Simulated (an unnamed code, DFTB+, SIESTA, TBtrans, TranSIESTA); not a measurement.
## Transport through 1,3-propanediamine between two Ag chains

A study of how the conductance of 1,3-propanediamine between two Ag chains changes with the level of theory. The current runs along the third cell vector; the first and last atoms are layers of the leads.

Calculated with SIESTA 5.4.2, TranSIESTA 5.4.2, TBtrans 5.4.2, the unnamed code and DFTB+ 25.1; PBE, numerical atomic orbitals (DZP), PseudoDojo norm-conserving files converted to PSML; other levels are named step by step, in the first sound run; inputs show where later runs differ.

### 1. The structure

The cell holds 25 atoms: 10 Ag, 10 H, 2 N and 3 C. Its edges and angles: a = 9.536 Å, b = 9.000 Å, c = 32.743 Å, α = 90.0°, β = 90.0°, γ = 90.0°. Regions: left electrode layer, 3 atoms (3 Ag); scattering region, 19 atoms (4 Ag, 10 H, 2 N and 3 C); right electrode layer, 3 atoms (3 Ag). Vacuum lies along a and b. The structure's axis is c.

As a file:

```xyz
25
Lattice="9.5364 0.0000 0.0000 0.0000 9.0000 0.0000 0.0000 0.0000 32.7427" Properties=species:S:1:pos:R:3
Ag    4.7682    4.5000    1.3300
Ag    4.7682    4.5000    3.9900
Ag    4.7682    4.5000    6.6500
Ag    4.7682    4.5000    9.3100
Ag    4.7682    4.5000   11.9700
H     3.3381    3.6858   13.9036
H     3.3381    5.3142   13.9036
N     3.9516    4.5000   13.9047
H     5.4192    3.6177   15.1002
H     5.4192    5.3823   15.1002
C     4.7701    4.5000   15.1129
H     3.2500    3.6170   16.3714
H     3.2500    5.3830   16.3714
C     3.9021    4.5000   16.3714
C     4.7701    4.5000   17.6298
H     5.4192    5.3823   17.6425
H     5.4192    3.6177   17.6426
N     3.9516    4.5000   18.8380
H     3.3381    5.3142   18.8392
H     3.3381    3.6858   18.8392
Ag    4.7682    4.5000   20.7727
Ag    4.7682    4.5000   23.4327
Ag    4.7682    4.5000   26.0927
Ag    4.7682    4.5000   28.7527
Ag    4.7682    4.5000   31.4127
```

### 2. Bulk run of the lead

First the electrode alone: a periodic run of one principal layer, saved for the self-energies. Its Fermi level is the reference for all that follows.

ELEC.fdf reads:

```
SystemLabel ELEC
NumberOfAtoms 3
NumberOfSpecies 4
%block ChemicalSpeciesLabel
  1 47 Ag
  2 1 H
  3 7 N
  4 6 C
%endblock ChemicalSpeciesLabel
LatticeConstant 1.0 Ang
%block LatticeVectors
  9.536404 0.000000 0.000000
  0.000000 9.000000 0.000000
  0.000000 0.000000 7.980000
%endblock LatticeVectors
AtomicCoordinatesFormat Ang
%block AtomicCoordinatesAndAtomicSpecies
  4.768202 4.500000 1.330000 1
  4.768202 4.500000 3.990000 1
  4.768202 4.500000 6.650000 1
%endblock AtomicCoordinatesAndAtomicSpecies
XC.Functional GGA
XC.Authors PBE
PAO.BasisSize DZP
PAO.EnergyShift 0.01 Ry
PAO.SplitNorm 0.15
Mesh.Cutoff 300 Ry
ElectronicTemperature 300 K
Spin non-polarized
MaxSCFIterations 200
SCF.MustConverge true
SCF.DM.Tolerance 0.0001
SCF.H.Tolerance 0.001 eV
SCF.Mixer.Method Pulay
SCF.Mixer.Weight 0.1
SCF.Mixer.History 10
WriteMullikenPop 1
%block kgrid.MonkhorstPack
  1 0 0 0.0
  0 1 0 0.0
  0 0 38 0.0
%endblock kgrid.MonkhorstPack
Diag.ParallelOverK true
TS.HS.Save true
TS.DE.Save true
```

Started as:

```console
$ OMP_NUM_THREADS=1 siesta ELEC.fdf > dzp.lead.out
```

Output:

```text
[set-up: chosen lines alone; mixer, timer, moment and ruler lines and repeats of a warning are left out throughout]
                           *  WELCOME TO SIESTA  *
reinit: Reading from file ELEC.fdf
reinit: System Label: ELEC
Semicore shell(s) with  8 electrons included in the valence for Ag
%block PAO.Basis                 # Define Basis set
# WARNING: This information might be incomplete!
Ag                    5                    # Species label, number of l-shells
 n=4   0   1                         # n, l, Nzeta
   2.481
   1.000
 n=5   0   2                         # n, l, Nzeta
   6.899      5.057
   1.000      1.000
 n=4   1   1                         # n, l, Nzeta
   2.799
   1.000
 n=5   1   1                         # n, l, Nzeta
   6.899
   1.000
 n=4   2   2                         # n, l, Nzeta
   4.369      2.859
   1.000      1.000
H                     1                    # Species label, number of l-shells
 n=1   0   2 P   1                   # n, l, Nzeta, Polarization, NzetaPol
   5.233      3.529
   1.000      1.000
N                     2                    # Species label, number of l-shells
 n=2   0   2                         # n, l, Nzeta
   3.944      2.617
   1.000      1.000
 n=2   1   2 P   1                   # n, l, Nzeta, Polarization, NzetaPol
   4.781      3.167
   1.000      1.000
C                     2                    # Species label, number of l-shells
 n=2   0   2                         # n, l, Nzeta
   4.484      3.048
   1.000      1.000
 n=2   1   2 P   1                   # n, l, Nzeta, Polarization, NzetaPol
   5.436      3.692
   1.000      1.000
%endblock PAO.Basis
siesta: System type = chain
initatomlists: Number of atoms, orbitals, and projectors:      3    57    54
redata: Spin configuration                          = none
redata: Mesh Cutoff                                 =   300.0000 Ry
redata: Max. number of SCF Iter                     =      200
Total number of electrons:    57.000000
siesta: k-grid: Number of k-points = 20
Attempting to read DM from file... Failed...
InitMesh: MESH = 100 x 96 x 90 = 864000
InitMesh: Mesh cutoff (required, used) =   300.000   303.901 Ry
[...]
iscf     Eharris(eV)        E_KS(eV)     FreeEng(eV)     dDmax    Ef(eV) dHmax(eV)
   scf:    1   -12604.166084   -12630.587343   -12630.607956  1.592557 -2.130430 16.144146
   scf:    2   -12648.560609   -12640.744910   -12640.755668  0.779229 -3.220403  8.826598
   scf:    3   -12646.080232   -12643.832789   -12643.835395  0.339275 -3.739544  3.526235
   scf:    4   -12644.609073   -12644.356318   -12644.358830  0.166493 -4.066685  0.254796
   scf:    5   -12644.359407   -12644.357994   -12644.360509  0.007099 -4.105647  0.124624
   scf:    6   -12644.358835   -12644.358495   -12644.361014  0.005686 -4.138488  0.020556
   scf:    7   -12644.358521   -12644.358512   -12644.361031  0.001092 -4.142268  0.000855
mix: Pulay -- inversion failed, > SVD [rank/size] 4 / 6
   scf:    8   -12644.358512   -12644.358512   -12644.361031  0.000020 -4.142302  0.000465
SCF Convergence by DM+H criterion
max |DM_out - DM_in|         :     0.0000196427
max |H_out - H_in|      (eV) :     0.0004647625
SCF cycle converged after 8 iterations
[...]
siesta: E_KS(eV) =           -12644.3585
[...]
Max    0.000000    constrained
[...]
siesta: Final energy (eV):
siesta:  Band Struct. =   -1811.258176
siesta:       Kinetic =    4360.586031
siesta:       Hartree =    9566.696544
siesta:         Edftu =       0.000000
siesta:       Eso     =       0.000000
siesta:    Ext. field =       0.000000
siesta:         Exch. =   -1791.401658
siesta:         Corr. =    -100.484997
siesta:     Bulk bias =       0.000000
siesta:   Exch.-corr. =   -1891.886655
siesta:  Ion-electron =  -23721.829962
siesta:       Ion-ion =    -957.924469
siesta:       Ekinion =       0.000000
siesta: D3 dispersion =       0.000000
siesta:         Total =  -12644.358512
siesta:         Fermi =      -4.142302
[...]
WARNING: BASIS_ENTHALPY and BASIS_HARRIS_ENTHALPY files are deprecated. They will be removed in future releases.
[...]
Mulliken Atomic Populations:
Atom #   charge [q] valence [e]  Species
     1     0.000000   19.000000  Ag
     2     0.000000   19.000000  Ag
     3    -0.000000   19.000000  Ag
--------------------
 Total     0.000000
[...]
InitMesh               1       0.037       0.037     0.23
[...]
Job completed
Job completed
```

Elapsed: 17 s, on 1 MPI rank of Intel Xeon at 2.70GHz, shared host; peak memory 0.3 GiB.

Numbers from this step:

- free energy: -12644.3610 eV
- Fermi energy: -4.142 eV
- orbitals: 57
- largest coupling past the next principal layer: 0 eV

SIESTA lists orbital radii in bohr. The longest on the lead's atoms, 6.90 bohr, is 3.65 Å, so two such orbitals overlap up to 7.30 Å; the nearest atoms of layers two apart are 10.64 Å apart. The projectors of the pseudopotentials let the Hamiltonian reach a little farther than the overlap.

The open system couples each principal layer to its neighbours alone. The stored Hamiltonian has no element past the next layer.

[end of part 1 of 6]

[Logs are printed without paths, hosts, clocks, repeated set-up lines and the standing remarks that a program may print on its own settings, such as how far it seeks lower states.]

[Hosts, paths, dates, database ids (printed as entryN), source tags and the programs' standing remarks are cut or masked in the printed files.]

[The hand estimate by Mott's formula is printed only where it lies within 25 % of the full integral.]
